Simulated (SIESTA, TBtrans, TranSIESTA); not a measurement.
# Green-function transport: Cu chain with an S atom on top of one atom, part 5 of 6

How does Cu chain with an S atom on top of one atom carry current as the voltage rises? The current runs along the third cell vector; the first and last atoms are layers of the leads.

SIESTA 5.4.2, TranSIESTA 5.4.2 and TBtrans 5.4.2; PBEsol, numerical atomic orbitals (SZP), PseudoDojo norm-conserving files converted to PSML; Green functions with half-infinite leads (the session's first sound run).

So far, transmission at the Fermi level: step 4 (transmission at zero bias) 0.0133; step 6 (bias -0.3 V) 0.106; step 8 (bias -0.6 V) 0.109; step 11 (bias -0.9 V) 0.100.

In doubt: a PseudoDojo file used here is known to give poor structures and forces, which bears on pressures, cells, forces and phonons.

## 14. The electrode run with other settings

This step: PBEsol, numerical atomic orbitals (SZP), PseudoDojo norm-conserving files converted to PSML; periodic bulk run (SIESTA 5.4.2).

System of this step: principal layer of the lead. The cell holds 4 atoms: 4 Cu. Cell: a = 9.000 Å, b = 9.000 Å, c = 9.200 Å, α = 90.0°, β = 90.0°, γ = 90.0°. Vacuum lies along a and b. The structure's axis is c.

File ELEC.fdf:

```
SystemLabel ELEC
NumberOfAtoms 4
NumberOfSpecies 2
%block ChemicalSpeciesLabel
  1 29 Cu
  2 16 S
%endblock ChemicalSpeciesLabel
LatticeConstant 1.0 Ang
%block LatticeVectors
  9.000000 0.000000 0.000000
  0.000000 9.000000 0.000000
  0.000000 0.000000 9.200000
%endblock LatticeVectors
AtomicCoordinatesFormat Ang
%block AtomicCoordinatesAndAtomicSpecies
  4.500000 4.500000 1.150000 1
  4.500000 4.500000 3.450000 1
  4.500000 4.500000 5.750000 1
  4.500000 4.500000 8.050000 1
%endblock AtomicCoordinatesAndAtomicSpecies
XC.Functional GGA
XC.Authors PBEsol
PAO.BasisSize SZP
PAO.EnergyShift 0.01 Ry
PAO.SplitNorm 0.15
Mesh.Cutoff 100 Ry
ElectronicTemperature 300 K
Spin non-polarized
MaxSCFIterations 200
SCF.MustConverge true
SCF.DM.Tolerance 0.0001
SCF.H.Tolerance 0.001 eV
SCF.Mixer.Method Pulay
SCF.Mixer.Weight 0.1
SCF.Mixer.History 10
WriteMullikenPop 1
%block kgrid.MonkhorstPack
  1 0 0 0.0
  0 1 0 0.0
  0 0 34 0.0
%endblock kgrid.MonkhorstPack
Diag.ParallelOverK true
TS.HS.Save true
TS.DE.Save true
```

Run with:

```bash
$ OMP_NUM_THREADS=1 mpirun -n 2 siesta ELEC.fdf > main.v0.lead.out
```

What it wrote:

```text
[set-up: chosen lines alone; mixer, timer, moment and ruler lines and repeats of a warning are left out throughout]
                           *  WELCOME TO SIESTA  *
reinit: Reading from file ELEC.fdf
reinit: System Label: ELEC
Semicore shell(s) with  8 electrons included in the valence for Cu
%block PAO.Basis                 # Define Basis set
# WARNING: This information might be incomplete!
Cu                    5                    # Species label, number of l-shells
 n=3   0   1                         # n, l, Nzeta
   2.152
   1.000
 n=4   0   1                         # n, l, Nzeta
   6.254
   1.000
 n=3   1   1                         # n, l, Nzeta
   2.388
   1.000
 n=4   1   1                         # n, l, Nzeta
   6.254
   1.000
 n=3   2   1                         # n, l, Nzeta
   4.057
   1.000
S                     2                    # Species label, number of l-shells
 n=3   0   1                         # n, l, Nzeta
   4.449
   1.000
 n=3   1   1 P   1                   # n, l, Nzeta, Polarization, NzetaPol
   5.490
   1.000
%endblock PAO.Basis
siesta: System type = chain
initatomlists: Number of atoms, orbitals, and projectors:      4    52    72
redata: Spin configuration                          = none
redata: Mesh Cutoff                                 =   100.0000 Ry
redata: Max. number of SCF Iter                     =      200
Total number of electrons:    76.000000
siesta: k-grid: Number of k-points = 18
Attempting to read DM from file... Failed...
InitMesh: MESH = 60 x 60 x 60 = 216000
InitMesh: Mesh cutoff (required, used) =   100.000   117.552 Ry
[...]
iscf     Eharris(eV)        E_KS(eV)     FreeEng(eV)     dDmax    Ef(eV) dHmax(eV)
   scf:    1   -20079.784408   -20431.941246   -20432.020445  1.022959  2.159511 52.485309
   scf:    2   -20659.458555   -20594.941645   -20594.979431  0.654924 -1.410065  9.856830
   scf:    3   -20601.950243   -20599.028680   -20599.070352  0.110016 -2.273548  4.656915
   scf:    4   -20598.613394   -20599.802005   -20599.813103  0.155740 -3.547406  2.442317
   scf:    5   -20600.041720   -20599.927630   -20599.945315  0.012628 -3.407648  1.926281
   scf:    6   -20600.145917   -20600.122325   -20600.154568  0.049298 -2.994957  0.097495
   scf:    7   -20600.118522   -20600.120587   -20600.153180  0.002327 -2.977700  0.185675
   scf:    8   -20600.123747   -20600.123140   -20600.155042  0.006642 -3.021195  0.031083
mix: Pulay -- inversion failed, > SVD [rank/size] 4 / 7
   scf:    9   -20600.122831   -20600.123016   -20600.155095  0.000976 -3.013922  0.007399
   scf:   10   -20600.123061   -20600.123038   -20600.155097  0.000096 -3.014406  0.004960
   scf:   11   -20600.123060   -20600.123049   -20600.155097  0.000079 -3.014522  0.004412
   scf:   12   -20600.123222   -20600.123142   -20600.155089  0.000337 -3.017759  0.012928
   scf:   13   -20600.123100   -20600.123122   -20600.155096  0.000187 -3.016489  0.006451
   scf:   14   -20600.123089   -20600.123106   -20600.155099  0.000205 -3.015317  0.000270
   scf:   15   -20600.123107   -20600.123107   -20600.155099  0.000013 -3.015310  0.000271
SCF Convergence by DM+H criterion
max |DM_out - DM_in|         :     0.0000129871
max |H_out - H_in|      (eV) :     0.0002713597
SCF cycle converged after 15 iterations
[...]
siesta: E_KS(eV) =           -20600.1231
[...]
Max    0.000000    constrained
[...]
siesta: Final energy (eV):
siesta:  Band Struct. =   -2766.761968
siesta:       Kinetic =    9538.434286
siesta:       Hartree =   17456.725583
siesta:         Edftu =       0.000000
siesta:       Eso     =       0.000000
siesta:    Ext. field =       0.000000
siesta:         Exch. =   -2385.243975
siesta:         Corr. =    -135.173020
siesta:     Bulk bias =       0.000000
siesta:   Exch.-corr. =   -2520.416995
siesta:  Ion-electron =  -44601.524401
siesta:       Ion-ion =    -473.341580
siesta:       Ekinion =       0.000000
siesta: D3 dispersion =       0.000000
siesta:         Total =  -20600.123107
siesta:         Fermi =      -3.015310
[...]
WARNING: BASIS_ENTHALPY and BASIS_HARRIS_ENTHALPY files are deprecated. They will be removed in future releases.
[...]
Mulliken Atomic Populations:
Atom #   charge [q] valence [e]  Species
     1    -0.000000   19.000000  Cu
     2     0.000000   19.000000  Cu
     3    -0.000000   19.000000  Cu
     4     0.000000   19.000000  Cu
--------------------
 Total     0.000000
[...]
Job completed
Job completed
```

Elapsed: 2.7 s, on 2 MPI ranks of Arm Neoverse V1, shared host; peak memory 0.33 GiB.

The run finished with changed settings (mesh = 100); it serves as a test.

## 15. The junction at zero bias

This step: PBEsol, numerical atomic orbitals (SZP), PseudoDojo norm-conserving files converted to PSML; open system by non-equilibrium Green functions (TranSIESTA 5.4.2).

System of this step: Cu chain with an S atom on top of one atom. The cell holds 14 atoms: 13 Cu and 1 S. Cell: a = 9.000 Å, b = 9.000 Å, c = 29.900 Å, α = 90.0°, β = 90.0°, γ = 90.0°. Regions: left electrode layer, 4 atoms (4 Cu); scattering region, 6 atoms (5 Cu and 1 S); right electrode layer, 4 atoms (4 Cu). Vacuum lies along a and b. The structure's axis is c.

Changed here: mesh cutoff 100 Ry. The real-space mesh must resolve the hardest pseudopotential. The electrode was run again at this level first.

File DEV.fdf:

```
SystemLabel DEV
NumberOfAtoms 14
NumberOfSpecies 2
%block ChemicalSpeciesLabel
  1 29 Cu
  2 16 S
%endblock ChemicalSpeciesLabel
LatticeConstant 1.0 Ang
%block LatticeVectors
  9.000000 0.000000 0.000000
  0.000000 9.000000 0.000000
  0.000000 0.000000 29.900000
%endblock LatticeVectors
AtomicCoordinatesFormat Ang
%block AtomicCoordinatesAndAtomicSpecies
  4.500000 4.500000 1.150000 1
  4.500000 4.500000 3.450000 1
  4.500000 4.500000 5.750000 1
  4.500000 4.500000 8.050000 1
  4.500000 4.500000 10.350000 1
  4.500000 4.500000 12.650000 1
  4.500000 4.500000 14.950000 1
  6.488800 4.500000 14.950000 2
  4.500000 4.500000 17.250000 1
  4.500000 4.500000 19.550000 1
  4.500000 4.500000 21.850000 1
  4.500000 4.500000 24.150000 1
  4.500000 4.500000 26.450000 1
  4.500000 4.500000 28.750000 1
%endblock AtomicCoordinatesAndAtomicSpecies
XC.Functional GGA
XC.Authors PBEsol
PAO.BasisSize SZP
PAO.EnergyShift 0.01 Ry
PAO.SplitNorm 0.15
Mesh.Cutoff 100 Ry
ElectronicTemperature 300 K
Spin non-polarized
MaxSCFIterations 200
SCF.MustConverge true
SCF.DM.Tolerance 0.002
SCF.H.Tolerance 0.03 eV
TS.SCF.DM.Tolerance 0.0001
TS.SCF.H.Tolerance 2.205e-04 Ry
SCF.Mixer.Method Pulay
SCF.Mixer.Weight 0.1
SCF.Mixer.History 10
WriteMullikenPop 1
%block kgrid.MonkhorstPack
  1 0 0 0.0
  0 1 0 0.0
  0 0 6 0.0
%endblock kgrid.MonkhorstPack
%block TS.Elecs
  Left
  Right
%endblock TS.Elecs
%block TS.Elec.Left
  HS ELEC.TSHS
  DM-init bulk
  chemical-potential Left
  semi-inf-direction -A3
  electrode-position 1
  bulk true
  Eta 0.0001 eV
  Out-of-core true
  tbt.Out-of-core false
%endblock TS.Elec.Left
%block TS.Elec.Right
  HS ELEC.TSHS
  DM-init bulk
  chemical-potential Right
  semi-inf-direction +A3
  electrode-position end -1
  bulk true
  Eta 0.0001 eV
  Out-of-core true
  tbt.Out-of-core false
%endblock TS.Elec.Right
%block TS.ChemPots
  Left
  Right
%endblock TS.ChemPots
%block TS.ChemPot.Left
  mu V/2
  contour.eq
    begin
      C-Left
      T-Left
    end
%endblock TS.ChemPot.Left
%block TS.Contour.C-Left
  part circle
  from -130.0 eV + V/2 to -10 kT + V/2
  points 40
  method g-legendre
%endblock TS.Contour.C-Left
%block TS.Contour.T-Left
  part tail
  from prev to inf
  points 10
  method g-fermi
%endblock TS.Contour.T-Left
%block TS.ChemPot.Right
  mu -V/2
  contour.eq
    begin
      C-Right
      T-Right
    end
%endblock TS.ChemPot.Right
%block TS.Contour.C-Right
  part circle
  from -130.0 eV - V/2 to -10 kT - V/2
  points 40
  method g-legendre
%endblock TS.Contour.C-Right
%block TS.Contour.T-Right
  part tail
  from prev to inf
  points 10
  method g-fermi
%endblock TS.Contour.T-Right
TS.Elecs.Neglect.Principal true
TS.Contours.Eq.Pole 2.5 eV
%block TS.Contours.nEq
  neq
%endblock TS.Contours.nEq
%block TS.Contour.nEq.neq
  part line
  from -|V|/2 - 5 kT to |V|/2 + 5 kT
  delta 0.02 eV
  method mid-rule
%endblock TS.Contour.nEq.neq
SaveElectrostaticPotential true
DM.UseSaveDM true
SolutionMethod transiesta
TS.Voltage 0 eV
TS.SCF.dQ.Converge false
TS.Contours.nEq.Eta 0.005 eV
```

Run with:

```bash
$ OMP_NUM_THREADS=1 mpirun -n 2 siesta DEV.fdf > main.v0.scf0.out
```

What it wrote:

```text
[set-up: chosen lines alone; mixer, timer, moment and ruler lines and repeats of a warning are left out throughout]
                           *  WELCOME TO SIESTA  *
reinit: Reading from file DEV.fdf
reinit: System Label: DEV
Semicore shell(s) with  8 electrons included in the valence for Cu
# WARNING: This information might be incomplete!
siesta: System type = chain
initatomlists: Number of atoms, orbitals, and projectors:     14   178   252
redata: Spin configuration                          = none
redata: Mesh Cutoff                                 =   100.0000 Ry
redata: Max. number of SCF Iter                     =      200
Total number of electrons:   253.000000
siesta: k-grid: Number of k-points = 4
ts: Voltage                                         =    0.0000 Volts
ts: Electronic temperature                          =  300.000000 K
ts: Solution method                                 =    BTD
ts:           >> Electrodes <<
ts: >> Left
ts:   Semi-infinite direction for electrode         = negative wrt. E3
ts:   Chemical shift                                =    0.000000 eV
ts:   Electronic temperature                        =  300.000000 K
ts:   Bulk H, S in electrode region                 =    T
ts: >> Right
ts:   Semi-infinite direction for electrode         = positive wrt. E3
ts:   Chemical shift                                =    0.000000 eV
ts:   Electronic temperature                        =  300.000000 K
ts:   Bulk H, S in electrode region                 =    T
ts:            >> Residual contour <<
ts:    Number of poles                              =   16
ts:          >> Equilibrium contour <<
 Left principal cell is perfect!
 Right principal cell is perfect!
Attempting to read DM, EDM from TSDE file... Failed...
Attempting to read DM from file... Failed...
transiesta: Initialization run using siesta
InitMesh: MESH = 60 x 60 x 180 = 648000
InitMesh: Mesh cutoff (required, used) =   100.000   100.162 Ry
[...]
iscf     Eharris(eV)        E_KS(eV)     FreeEng(eV)     dDmax    Ef(eV) dHmax(eV)
   scf:    1   -65354.918680   -66638.516593   -66638.778002  1.152295  2.148217 55.749329
   scf:    2   -67017.516878   -67089.272364   -67089.385035  0.835712 -0.981595 87.476369
   scf:    3   -66185.267233   -66974.179534   -66974.264091  0.679812 -1.855763 73.621345
   scf:    4   -66871.487080   -67130.343982   -67130.535437  0.985182 -1.460972 59.366435
   scf:    5   -67243.651683   -67233.688887   -67233.885604  0.909718 -2.388265 20.943024
   scf:    6   -67220.384511   -67237.073619   -67237.227078  0.338126 -2.631794 23.434816
   scf:    7   -67241.034260   -67246.288618   -67246.440870  0.333602 -2.728299  7.918075
   scf:    8   -67248.785583   -67247.752030   -67247.887159  0.058691 -2.799157  6.857256
   scf:    9   -67250.320869   -67249.182757   -67249.302216  0.036312 -2.885962  4.559427
   scf:   10   -67249.438307   -67250.279584   -67250.366077  0.092668 -3.098367  3.389257
   scf:   11   -67250.785719   -67250.816888   -67250.894898  0.051140 -3.116468  0.795734
   scf:   12   -67250.662890   -67250.782347   -67250.860095  0.021027 -3.127795  1.363955
   scf:   13   -67250.806541   -67250.847187   -67250.924931  0.017738 -3.144772  0.531613
   scf:   14   -67250.643019   -67250.770660   -67250.849288  0.011415 -3.167811  1.478530
   scf:   15   -67250.857858   -67250.818917   -67250.897255  0.009302 -3.155273  0.978884
   scf:   16   -67250.865629   -67250.864411   -67250.942278  0.012000 -3.132754  0.156446
   scf:   17   -67250.865108   -67250.864884   -67250.942866  0.001086 -3.130388  0.111392
   scf:   18   -67250.861633   -67250.863953   -67250.942763  0.004838 -3.109581  0.196326
   scf:   19   -67250.865406   -67250.865320   -67250.944109  0.004042 -3.113590  0.060139
   scf:   20   -67250.864530   -67250.865199   -67250.944185  0.001079 -3.108151  0.078461
   scf:   21   -67250.865284   -67250.865276   -67250.944376  0.001026 -3.105833  0.038962
   scf:   22   -67250.865321   -67250.865321   -67250.944440  0.000412 -3.106196  0.008382
SCF Convergence by DM+H criterion
max |DM_out - DM_in|         :     0.0004117148
max |H_out - H_in|      (eV) :     0.0083820225
SCF cycle converged after 22 iterations
[...]
*  WELCOME TO TRANSIESTA  *
[...]
transiesta: Initializing bulk DM in electrodes.
[...]
transiesta: Charge distribution, target =    253.00000
Total charge                  [Q]  :    252.99642
Device                        [D]  :    100.59982
Left                          [E1] :    75.63854
Left                 / device [C1] :     0.37903
Right                         [E2] :    75.63854
Right                / device [C2] :     0.37903
Other                         [O]  :      0.36146
Excess charge                [dQ]  : -3.57805E-03
ts-q:         D        E1        C1        E2        C2         dQ
ts-q:   100.575    75.639     0.382    75.639     0.383 -0.220E-01
[...]
iscf     Eharris(eV)        E_KS(eV)     FreeEng(eV)     dDmax    Ef(eV) dHmax(eV)
ts-scf:    1   -79020.522566   -79019.886100   -79019.886100  0.029812 -3.106196  0.989226
ts-q:   100.840    75.639     0.390    75.639     0.388  0.257E+00
ts-scf:    2   -79021.302099   -79020.783811   -79020.783811  0.047641 -3.106196  2.387359
ts-q:   100.663    75.639     0.385    75.639     0.384  0.708E-01
ts-scf:    3   -79019.457467   -79020.147417   -79020.147417  0.020183 -3.106196  0.578031
ts-q:   100.626    75.639     0.382    75.639     0.384  0.298E-01
ts-scf:    4   -79019.712504   -79019.933172   -79019.933172  0.010336 -3.106196  0.246441
ts-q:   100.620    75.639     0.382    75.639     0.382  0.232E-01
ts-scf:    5   -79019.838797   -79019.886842   -79019.886842  0.003908 -3.106196  0.096129
ts-q:   100.630    75.639     0.380    75.639     0.380  0.289E-01
ts-scf:    6   -79019.529537   -79019.708590   -79019.708590  0.005152 -3.106196  0.091307
ts-q:   100.600    75.639     0.380    75.639     0.381 -0.957E-03
ts-scf:    7   -79019.365247   -79019.538433   -79019.538433  0.004736 -3.106196  0.276136
ts-q:   100.642    75.639     0.382    75.639     0.381  0.435E-01
ts-scf:    8   -79019.769403   -79019.658344   -79019.658344  0.006765 -3.106196  0.229707
ts-q:   100.618    75.639     0.381    75.639     0.381  0.192E-01
ts-scf:    9   -79019.526627   -79019.593014   -79019.593014  0.004396 -3.106196  0.089425
ts-q:   100.614    75.639     0.381    75.639     0.381  0.146E-01
ts-scf:   10   -79019.585034   -79019.589002   -79019.589002  0.000784 -3.106196  0.122379
ts-q:   100.620    75.639     0.381    75.639     0.381  0.212E-01
ts-scf:   11   -79019.634311   -79019.611839   -79019.611839  0.001025 -3.106196  0.045991
ts-q:   100.623    75.639     0.381    75.639     0.381  0.234E-01
ts-scf:   12   -79019.628649   -79019.620297   -79019.620297  0.000292 -3.106196  0.022030
ts-q:   100.624    75.639     0.381    75.639     0.381  0.252E-01
ts-scf:   13   -79019.636196   -79019.628291   -79019.628291  0.000313 -3.106196  0.001744
ts-q:   100.624    75.639     0.381    75.639     0.381  0.249E-01
ts-scf:   14   -79019.627768   -79019.628025   -79019.628025  0.000032 -3.106196  0.000803
SCF Convergence by DM+H criterion
max |DM_out - DM_in|         :     0.0000315300
max |H_out - H_in|      (eV) :     0.0008027897
     Q(TS) - Q(dev)          :     0.0249347742
SCF cycle converged after 14 iterations
[...]
siesta: E_KS(eV) =           -67251.7498
[...]
Max    0.961841    constrained
[...]
Max    0.961841    constrained
[...]
transiesta: Charge distribution, target =    253.00000
Total charge                  [Q]  :    253.02493
Device                        [D]  :    100.62405
Left                          [E1] :    75.63854
Left                 / device [C1] :     0.38117
Right                         [E2] :    75.63854
Right                / device [C2] :     0.38118
Other                         [O]  :      0.36146
Excess charge                [dQ]  :  2.49348E-02
[...]
siesta: Final energy (eV):
siesta:  Band Struct. =   -9108.123452
siesta:       Kinetic =   31091.192387
siesta:       Hartree =   57335.193621
siesta:         Edftu =       0.000000
siesta:       Eso     =       0.000000
siesta:    Ext. field =       0.000000
siesta:         Exch. =   -7827.295698
siesta:         Corr. =    -447.884630
siesta:     Bulk bias =       0.000000
siesta:   Exch.-corr. =   -8275.180329
siesta:  Ion-electron = -146283.938940
siesta:       Ion-ion =   -1119.016525
siesta:       Ekinion =       0.000000
siesta: D3 dispersion =       0.000000
siesta:         Total =  -67251.749784
ts:         E-dN  =       0.000000
ts:     Band Stru =   -3554.105208
ts:       Kinetic =   12014.367657
ts:      Ion-elec = -138974.992450
ts:         Total =  -79019.628025
siesta:         Fermi =      -3.106196
siesta: Atomic forces (eV/Ang):
siesta:      1    0.000005    0.000000    0.309365
siesta:      2    0.000073   -0.000000    0.696479
siesta:      3    0.005867   -0.000000    0.632047
siesta:      4   -0.071213   -0.000000   -0.484817
siesta:      5    0.017636   -0.000000   -0.849261
siesta:      6    0.818291   -0.000000   -0.637726
siesta:      7   -0.604151   -0.000000   -0.000021
siesta:      8   -0.961841    0.000000   -0.000026
siesta:      9    0.818279   -0.000000    0.637684
siesta:     10    0.017635   -0.000000    0.849293
siesta:     11   -0.071212   -0.000000    0.484822
siesta:     12    0.005867    0.000000   -0.632037
siesta:     13    0.000073   -0.000000   -0.696458
siesta:     14    0.000005   -0.000000   -0.309345
siesta: ----------------------------------------
siesta:    Tot   -0.024686   -0.000000   -0.000000
[...]
WARNING: BASIS_ENTHALPY and BASIS_HARRIS_ENTHALPY files are deprecated. They will be removed in future releases.
[...]
Mulliken Atomic Populations:
Atom #   charge [q] valence [e]  Species
     1    -0.000000   19.000000  Cu
     2     0.000000   19.000000  Cu
     3    -0.001094   19.001094  Cu
     4    -0.008762   19.008762  Cu
     5     0.067467   18.932533  Cu
     6     0.083019   18.916981  Cu
     7    -0.018098   19.018098  Cu
     8    -0.288076    6.288076  S
     9     0.083012   18.916988  Cu
    10     0.067454   18.932546  Cu
    11    -0.008764   19.008764  Cu
    12    -0.001094   19.001094  Cu
    13    -0.000000   19.000000  Cu
    14     0.000000   19.000000  Cu
--------------------
 Total    -0.024935
[...]
dhscf: Vacuum level (max, mean) =    1.025057    0.178968 eV
[...]
Job completed
Job completed
```

Wall time 14 s (2 MPI ranks); peak memory 0.38 GiB.

The run finished with changed settings (mesh = 100); it serves as a test.

Side by side:

```
                            quantity  this run  sound run  difference
excess charge of the open region (e)    0.0249     0.0251     -2.0e-4
```

(Part 5 of 6 ends here.)

[Logs are printed without paths, hosts, clocks, repeated set-up lines and the standing remarks that a program may print on its own settings, such as how far it seeks lower states.]

[Hosts, paths, dates, database ids (printed as entryN), source tags and the programs' standing remarks are cut or masked in the printed files.]

[The hand estimate by Mott's formula is printed only where it lies within 25 % of the full integral.]
